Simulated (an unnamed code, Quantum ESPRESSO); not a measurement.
# The work function of Ca(110), 7 layers, level by level, part 3 of 6

Aim: the work function of each face of Ca(110), 7 layers, and how it moves with functional, pseudopotentials and boundary condition.

Quantum ESPRESSO 7.5; plane-wave DFT, PBE, GBRV ultrasoft pseudopotentials; cross-check by the unnamed code with PAW datasets.

So far. Step 5 (Macroscopic average): Where the running mean is not flat inside, average.x's window, rounded to the grid, doesn't match the spacings there. Step 6 (Density by pp.x): The density integrates to 70.000 electrons, as the 70 of the input ask.

## 7. Projected density of states

Projections on atomic orbitals tell which layers and orbitals hold the states near the zero of energy.

pdos.in reads:

```
&projwfc
  prefix = 'scf'
  outdir = './out'
  filpdos = 'pdos'
  Emin = -6.929
  Emax = 5.071
  DeltaE = 0.1
  ngauss = 0
  degauss = 0.01
/
```

On the command line:

```
OMP_NUM_THREADS=1 mpirun -n 4 projwfc.x -in pdos.in > pdos.out
```

The log of the run:

```text
[banner, memory and clock lines left out]
Program PROJWFC v.7.5 starts

          URL

     ./out/scf.save/

     IMPORTANT: XC functional enforced from input :
     Exchange-correlation= PBE
                           (   1   4   3   4   0   0   0)
     Any further DFT definition will be discarded
     Please, verify this is what you really want

     negative rho (up, down):  2.162E-05 0.000E+00

     Gaussian broadening (read from input): ngauss,degauss=   0    0.010000

     Calling projwave ....
     one sub-group per band group will be used

     linear algebra parallelized on   4 procs

  Problem Sizes
  natomwfc =           70
  nx       =           35
  nbnd     =           42
  nkstot   =           15
  npwx     =         4460
  nkb      =          126

     Atomic states used for projection
     (read from pseudopotential files):

     state #   1: atom   1 (Ca ), wfc  1 (l=0 m= 1)
     state #   2: atom   1 (Ca ), wfc  2 (l=1 m= 1)
     state #   3: atom   1 (Ca ), wfc  2 (l=1 m= 2)
     state #   4: atom   1 (Ca ), wfc  2 (l=1 m= 3)
     state #   5: atom   1 (Ca ), wfc  3 (l=0 m= 1)
     state #   6: atom   1 (Ca ), wfc  4 (l=2 m= 1)
     state #   7: atom   1 (Ca ), wfc  4 (l=2 m= 2)
     state #   8: atom   1 (Ca ), wfc  4 (l=2 m= 3)
     state #   9: atom   1 (Ca ), wfc  4 (l=2 m= 4)
     state #  10: atom   1 (Ca ), wfc  4 (l=2 m= 5)
     state #  11: atom   2 (Ca ), wfc  1 (l=0 m= 1)
     state #  12: atom   2 (Ca ), wfc  2 (l=1 m= 1)
     state #  13: atom   2 (Ca ), wfc  2 (l=1 m= 2)
     state #  14: atom   2 (Ca ), wfc  2 (l=1 m= 3)
     state #  15: atom   2 (Ca ), wfc  3 (l=0 m= 1)
     state #  16: atom   2 (Ca ), wfc  4 (l=2 m= 1)
     state #  17: atom   2 (Ca ), wfc  4 (l=2 m= 2)
     state #  18: atom   2 (Ca ), wfc  4 (l=2 m= 3)
     state #  19: atom   2 (Ca ), wfc  4 (l=2 m= 4)
     state #  20: atom   2 (Ca ), wfc  4 (l=2 m= 5)
     state #  21: atom   3 (Ca ), wfc  1 (l=0 m= 1)
     state #  22: atom   3 (Ca ), wfc  2 (l=1 m= 1)
     state #  23: atom   3 (Ca ), wfc  2 (l=1 m= 2)
     state #  24: atom   3 (Ca ), wfc  2 (l=1 m= 3)
     state #  25: atom   3 (Ca ), wfc  3 (l=0 m= 1)
     state #  26: atom   3 (Ca ), wfc  4 (l=2 m= 1)
     state #  27: atom   3 (Ca ), wfc  4 (l=2 m= 2)
     state #  28: atom   3 (Ca ), wfc  4 (l=2 m= 3)
     state #  29: atom   3 (Ca ), wfc  4 (l=2 m= 4)
     state #  30: atom   3 (Ca ), wfc  4 (l=2 m= 5)
     state #  31: atom   4 (Ca ), wfc  1 (l=0 m= 1)
     state #  32: atom   4 (Ca ), wfc  2 (l=1 m= 1)
     state #  33: atom   4 (Ca ), wfc  2 (l=1 m= 2)
     state #  34: atom   4 (Ca ), wfc  2 (l=1 m= 3)
     state #  35: atom   4 (Ca ), wfc  3 (l=0 m= 1)
     state #  36: atom   4 (Ca ), wfc  4 (l=2 m= 1)
     state #  37: atom   4 (Ca ), wfc  4 (l=2 m= 2)
     state #  38: atom   4 (Ca ), wfc  4 (l=2 m= 3)
     state #  39: atom   4 (Ca ), wfc  4 (l=2 m= 4)
     state #  40: atom   4 (Ca ), wfc  4 (l=2 m= 5)
     state #  41: atom   5 (Ca ), wfc  1 (l=0 m= 1)
     state #  42: atom   5 (Ca ), wfc  2 (l=1 m= 1)
     state #  43: atom   5 (Ca ), wfc  2 (l=1 m= 2)
     state #  44: atom   5 (Ca ), wfc  2 (l=1 m= 3)
     state #  45: atom   5 (Ca ), wfc  3 (l=0 m= 1)
     state #  46: atom   5 (Ca ), wfc  4 (l=2 m= 1)
     state #  47: atom   5 (Ca ), wfc  4 (l=2 m= 2)
     state #  48: atom   5 (Ca ), wfc  4 (l=2 m= 3)
     state #  49: atom   5 (Ca ), wfc  4 (l=2 m= 4)
     state #  50: atom   5 (Ca ), wfc  4 (l=2 m= 5)
     state #  51: atom   6 (Ca ), wfc  1 (l=0 m= 1)
     state #  52: atom   6 (Ca ), wfc  2 (l=1 m= 1)
     state #  53: atom   6 (Ca ), wfc  2 (l=1 m= 2)
     state #  54: atom   6 (Ca ), wfc  2 (l=1 m= 3)
     state #  55: atom   6 (Ca ), wfc  3 (l=0 m= 1)
     state #  56: atom   6 (Ca ), wfc  4 (l=2 m= 1)
     state #  57: atom   6 (Ca ), wfc  4 (l=2 m= 2)
     state #  58: atom   6 (Ca ), wfc  4 (l=2 m= 3)
     state #  59: atom   6 (Ca ), wfc  4 (l=2 m= 4)
     state #  60: atom   6 (Ca ), wfc  4 (l=2 m= 5)
     state #  61: atom   7 (Ca ), wfc  1 (l=0 m= 1)
     state #  62: atom   7 (Ca ), wfc  2 (l=1 m= 1)
     state #  63: atom   7 (Ca ), wfc  2 (l=1 m= 2)
     state #  64: atom   7 (Ca ), wfc  2 (l=1 m= 3)
     state #  65: atom   7 (Ca ), wfc  3 (l=0 m= 1)
     state #  66: atom   7 (Ca ), wfc  4 (l=2 m= 1)
     state #  67: atom   7 (Ca ), wfc  4 (l=2 m= 2)
     state #  68: atom   7 (Ca ), wfc  4 (l=2 m= 3)
     state #  69: atom   7 (Ca ), wfc  4 (l=2 m= 4)
     state #  70: atom   7 (Ca ), wfc  4 (l=2 m= 5)

[... projections of each state ...]
Lowdin Charges:

     Atom #   1: total charge =   9.7760, s =  3.2301,
     Atom #   1: total charge =   9.7760, p =  5.9915, pz=  1.9971, px=  1.9973, py=  1.9971,
     Atom #   1: total charge =   9.7760, d =  0.5544, dz2=  0.0983, dxz=  0.0818, dyz=  0.1201, dx2-y2=  0.1548, dxy=  0.0995,
     Atom #   2: total charge =   9.8643, s =  3.0997,
     Atom #   2: total charge =   9.8643, p =  5.9899, pz=  1.9968, px=  1.9964, py=  1.9966,
     Atom #   2: total charge =   9.8643, d =  0.7747, dz2=  0.1166, dxz=  0.1267, dyz=  0.1793, dx2-y2=  0.1993, dxy=  0.1528,
     Atom #   3: total charge =   9.8695, s =  3.0781,
     Atom #   3: total charge =   9.8695, p =  5.9892, pz=  1.9963, px=  1.9964, py=  1.9965,
     Atom #   3: total charge =   9.8695, d =  0.8022, dz2=  0.1415, dxz=  0.1491, dyz=  0.1948, dx2-y2=  0.1854, dxy=  0.1314,
     Atom #   4: total charge =   9.8568, s =  3.0802,
     Atom #   4: total charge =   9.8568, p =  5.9893, pz=  1.9961, px=  1.9966, py=  1.9966,
     Atom #   4: total charge =   9.8568, d =  0.7873, dz2=  0.1504, dxz=  0.1329, dyz=  0.2005, dx2-y2=  0.1814, dxy=  0.1221,
     Atom #   5: total charge =   9.8695, s =  3.0781,
     Atom #   5: total charge =   9.8695, p =  5.9892, pz=  1.9963, px=  1.9964, py=  1.9965,
     Atom #   5: total charge =   9.8695, d =  0.8022, dz2=  0.1415, dxz=  0.1491, dyz=  0.1948, dx2-y2=  0.1854, dxy=  0.1314,
     Atom #   6: total charge =   9.8643, s =  3.0997,
     Atom #   6: total charge =   9.8643, p =  5.9899, pz=  1.9968, px=  1.9964, py=  1.9966,
     Atom #   6: total charge =   9.8643, d =  0.7747, dz2=  0.1166, dxz=  0.1267, dyz=  0.1793, dx2-y2=  0.1993, dxy=  0.1528,
     Atom #   7: total charge =   9.7760, s =  3.2301,
     Atom #   7: total charge =   9.7760, p =  5.9915, pz=  1.9971, px=  1.9973, py=  1.9971,
     Atom #   7: total charge =   9.7760, d =  0.5544, dz2=  0.0983, dxz=  0.0818, dyz=  0.1201, dx2-y2=  0.1548, dxy=  0.0995,
     Spilling Parameter:   0.0161
```

Hardware: 4 MPI ranks of Arm Neoverse V2, shared host.

Read from the output:

- spilling of the projection: 0.0161

Projected DOS an atom over height of the atomic layer and energy from the Fermi level. Columns are the atomic layers from the bottom up.

Ten even steps from '_' (0.00 states/eV) to '@' (1.60 states/eV), each cell a mean:
```
@@@@%%##%%@@@@
****++++++****
==++==++==++==
==============
==--======--==
--::::..::::--
::--::::::--::
::::::--::::::
..............
__..........__
____......____
______________
______________
______________
______________
______________
______________
______________
______________
______________
______________
______________
```
Columns: height of the atomic layer (Å) from 8.17 to 19.7; rows upwards: energy from the Fermi level (eV) from -8.00 to 0.500.

The atomic orbitals miss 1.6 % of the occupied states; for empty states the projections can miss much more.

## 8. Self-consistent run: open boundaries by the effective screening medium

Open boundaries by another road: assume_isolated = 'esm' with bc1, the slab centred on z = 0.

esm.in reads:

```
&control
  prefix = 'esm'
  outdir = './out'
  pseudo_dir = './pseudo'
  calculation = 'scf'
  tprnfor = .true.
/
&system
  ibrav = 0
  nat = 7
  ntyp = 1
  ecutwfc = 40
  ecutrho = 200
  occupations = 'smearing'
  smearing = 'mv'
  degauss = 0.02
  assume_isolated = 'esm'
  esm_bc = 'bc1'
/
&electrons
  conv_thr = 1e-07
  mixing_beta = 0.4
  electron_maxstep = 120
  mixing_mode = 'local-TF'
/
ATOMIC_SPECIES
  Ca  40.0780  ca_pbe_v1.uspp.F.UPF
CELL_PARAMETERS angstrom
  5.58000000000000 0.00000000000000 0.00000000000000
  0.00000000000000 3.94565583902094 0.00000000000000
  0.00000000000000 0.00000000000000 27.83696751706280
ATOMIC_POSITIONS crystal
  Ca  0.000000000000 0.000000000000 -0.206448021300
  Ca  0.500000000000 0.500000000000 -0.138972916800
  Ca  0.000000000000 0.000000000000 -0.070870791500
  Ca  0.500000000000 0.500000000000 0.000000000000
  Ca  0.000000000000 0.000000000000 0.070870791400
  Ca  0.500000000000 0.500000000000 0.138972916800
  Ca  0.000000000000 0.000000000000 0.206448021300
K_POINTS automatic
  4 8 1 0 0 0
```

On the command line:

```
OMP_NUM_THREADS=1 mpirun -n 4 pw.x -nk 2 -in esm.in > esm.out
```

The log of the run:

```text
[banner, memory and clock lines left out]
Program PWSCF v.7.5 starts
[citation notice left out]

[...]
Message from routine setup:
[...]
bravais-lattice index     =            0
     lattice parameter (alat)  =      10.5447  a.u.
     unit-cell volume          =    4135.9180 (a.u.)^3
     number of atoms/cell      =            7
     number of atomic types    =            1
     number of electrons       =        70.00
     number of Kohn-Sham states=           42
     kinetic-energy cutoff     =      40.0000  Ry
     charge density cutoff     =     200.0000  Ry
     scf convergence threshold =      1.0E-07
     mixing beta               =       0.4000
     number of iterations used =            8  local-TF  mixing
     Exchange-correlation= SLA  PW   PBE  PBE
                           (   1   4   3   4   0   0   0)

     Effective Screening Medium Method
     Boundary Conditions: Vacuum-Slab-Vacuum
     total charge in unit cell        =   0.0000
     grid points for fit at edges     =        4

[...]
PseudoPot. # 1 for Ca read from file:
     ./pseudo/ca_pbe_v1.uspp.F.UPF
     Pseudo is Ultrasoft + core correction, Zval = 10.0
     Generated by new atomic code, or converted to UPF format
     Using radial grid of  845 points,  6 beta functions with:
                l(1) =   0
                l(2) =   0
                l(3) =   1
                l(4) =   1
                l(5) =   2
                l(6) =   2
     Q(r) pseudized with  8 coefficients,  rinner =    1.500   1.500   1.500
                                                       1.500   1.500

     atomic species   valence    mass     pseudopotential
     Ca               10.00    40.07800     Ca( 1.00)

      8 Sym. Ops., with inversion, found

[...]
number of k points=    15  Marzari-Vanderbilt smearing, width (Ry)=  0.0200
[...]
Dense  grid:   197523 G-vectors     FFT dimensions: (  48,  36, 240)

     Smooth grid:   141019 G-vectors     FFT dimensions: (  45,  32, 216)

     Initial potential from superposition of free atoms

     starting charge      69.9618, renormalised to      70.0000

     negative rho (up, down):  3.048E-05 0.000E+00
     Starting wfcs are   70 randomized atomic wfcs

     Self-consistent Calculation

     iteration #  1     ecut=    40.00 Ry     beta= 0.40
     Davidson diagonalization with overlap
     ethr =  1.00E-02,  avg # of iterations =  1.0

     Threshold (ethr) on eigenvalues was too large:
     Diagonalizing with lowered threshold

     Davidson diagonalization with overlap
     ethr =  8.92E-04,  avg # of iterations = 11.3

     negative rho (up, down):  2.036E-08 0.000E+00

     total energy              =    -524.34647289 Ry
     estimated scf accuracy    <       0.90478929 Ry

     iteration #  2     ecut=    40.00 Ry     beta= 0.40
[...]
total energy              =    -524.22071512 Ry
     estimated scf accuracy    <       0.65609173 Ry

     iteration #  3     ecut=    40.00 Ry     beta= 0.40
[...]
total energy              =    -524.26554648 Ry
     estimated scf accuracy    <       0.07783100 Ry

     iteration #  4     ecut=    40.00 Ry     beta= 0.40
[...]
c_bands:  4 eigenvalues not converged
     c_bands:  2 eigenvalues not converged
     c_bands:  1 eigenvalues not converged
     c_bands:  2 eigenvalues not converged
     c_bands:  4 eigenvalues not converged
     c_bands:  3 eigenvalues not converged
[...]
total energy              =    -524.28961279 Ry
     estimated scf accuracy    <       0.73466123 Ry

     iteration #  5     ecut=    40.00 Ry     beta= 0.40
[...]
total energy              =    -524.37538774 Ry
     estimated scf accuracy    <       0.14007734 Ry

     iteration #  6     ecut=    40.00 Ry     beta= 0.40
[...]
total energy              =    -524.37070895 Ry
     estimated scf accuracy    <       0.13190847 Ry

[...]
iteration # 31     ecut=    40.00 Ry     beta= 0.40
[...]
c_bands:  2 eigenvalues not converged
[...]
negative rho (up, down):  7.298E-07 0.000E+00

[...]
total energy              =    -524.36892753 Ry
     estimated scf accuracy    <       0.00000033 Ry

     iteration # 32     ecut=    40.00 Ry     beta= 0.40
[...]
negative rho (up, down):  1.955E-05 0.000E+00

[...]
total energy              =    -524.36888487 Ry
     estimated scf accuracy    <       0.00000016 Ry

     iteration # 33     ecut=    40.00 Ry     beta= 0.40
[...]
negative rho (up, down):  2.183E-05 0.000E+00

[...]
total energy              =    -524.36888397 Ry
     estimated scf accuracy    <       0.00000011 Ry

     iteration # 34     ecut=    40.00 Ry     beta= 0.40
[...]
negative rho (up, down):  2.158E-05 0.000E+00

[...]
End of self-consistent calculation

          k = 0.0000 0.0000 0.0000 ( 17711 PWs)   bands (ev):

   -45.5688 -45.5688 -44.8764 -44.8759 -44.8661 -44.8228 -44.8215 -26.5728
   -26.5728 -26.5354 -26.5354 -26.4714 -26.4714 -25.9017 -25.8876 -25.8865
   -25.8665 -25.8471 -25.8457 -25.8255 -25.8184 -25.8112 -25.8045 -25.7870
   -25.7864 -25.7722 -25.7658 -25.7632  -6.6394  -6.1796  -5.3929  -4.4449
    -3.4959  -3.1209  -2.8041  -2.6889  -2.3449  -2.1272  -2.0856  -1.9872
    -1.7710  -1.6637

          k = 0.0000 0.1768 0.0000 ( 17727 PWs)   bands (ev):

   -45.5682 -45.5682 -44.8758 -44.8753 -44.8655 -44.8224 -44.8210 -26.5720
   -26.5720 -26.5343 -26.5343 -26.4807 -26.4807 -25.9016 -25.8857 -25.8831
   -25.8637 -25.8463 -25.8444 -25.8325 -25.8266 -25.8208 -25.8065 -25.7875
   -25.7869 -25.7749 -25.7738 -25.7735  -6.4672  -6.0114  -5.2334  -4.2983
    -3.3712  -2.9951  -2.7415  -2.5628  -2.3072  -2.1246  -2.0903  -2.0331
    -1.7365  -1.7237

[...]
the Fermi energy is    -2.7868 ev

!    total energy              =    -524.36888503 Ry
     estimated scf accuracy    <       0.00000002 Ry
     smearing contrib. (-TS)   =      -0.00325711 Ry
     internal energy E=F+TS    =    -524.36562792 Ry

     The total energy is F=E-TS. E is the sum of the following terms:
     one-electron contribution =    6336.83047124 Ry
     hartree contribution      =   -3186.65453656 Ry
     xc contribution           =     -82.28237105 Ry
     ewald contribution        =   -3592.25919154 Ry

     convergence has been achieved in  34 iterations

     negative rho (up, down):  2.158E-05 0.000E+00

     Forces acting on atoms (cartesian axes, Ry/au):

     atom    1 type  1   force =     0.00000000    0.00000000   -0.00042476
     atom    2 type  1   force =     0.00000000    0.00000000    0.00018958
     atom    3 type  1   force =     0.00000000    0.00000000    0.00191808
     atom    4 type  1   force =     0.00000000    0.00000000    0.00000000
     atom    5 type  1   force =     0.00000000    0.00000000   -0.00191808
     atom    6 type  1   force =     0.00000000    0.00000000   -0.00018958
     atom    7 type  1   force =     0.00000000    0.00000000    0.00042476

     Total force =     0.002791     Total SCF correction =     0.000072

[...]
```

This step gave:

| Property | Result |
| --- | --- |
| Fermi energy | -2.787 eV |
| vacuum line at the lower end of the cell, over the Fermi level | 2.787 eV |
| vacuum line at the upper end of the cell, over the Fermi level | 2.787 eV |

The potential energy, planar mean oscillates, so the rows of the table below give means over windows of 1.86 Å about each position, cut where the curve ends. Its maxima inside the range that stand out by 2 % of the span (Å: eV): -4.8: -1.35, -2.9: -1.12, -1.0: -0.874, 1.0: -0.874, 2.9: -1.12, 4.8: -1.35. Its minima: -5.7: -6.25, -3.8: -5.97, -2.0: -6.02, 0.0: -5.98, 2.0: -6.02, 3.8: -5.97, 5.7: -6.25.

Electrostatic potential energy of an electron; zero at the Fermi level. Potential energy, planar mean against z; means over each step:

| z (Å) | potential energy, planar mean (eV) |
| --- | --- |
| -12.99 | 2.79 |
| -11.13 | 2.79 |
| -9.27 | 2.74 |
| -7.41 | 1.69 |
| -5.55 | -3.59 |
| -3.69 | -3.48 |
| -1.83 | -3.41 |
| 0.03 | -3.37 |
| 1.89 | -3.42 |
| 3.75 | -3.48 |
| 5.61 | -3.56 |
| 7.47 | 1.79 |
| 9.33 | 2.75 |
| 11.19 | 2.79 |
| 13.05 | 2.79 |

The vacuum levels are read from the outermost 0.7 Å of the cell on either side.

The run needed 34 iterations to bring the estimated error under 1e-07 Ry; the largest force on any atom, held or free, is 0.05 eV/Å.

The upper level is 2.787 eV against 2.785 eV from the periodic run.

(Part 3 of 6 ends here.)

[Logs are printed without paths, hosts, clocks, repeated set-up lines and the standing remarks that a program may print on its own settings, such as how far it seeks lower states.]

[Hosts, paths, dates, database ids (printed as entryN), source tags and the programs' standing remarks are cut or masked in the printed files.]

[Maps of the electrostatic potential energy from the unnamed code leave out the sawtooth potential of an applied field or a dipole correction, so their vacuum need not be flat; planar profiles and work functions include it.]
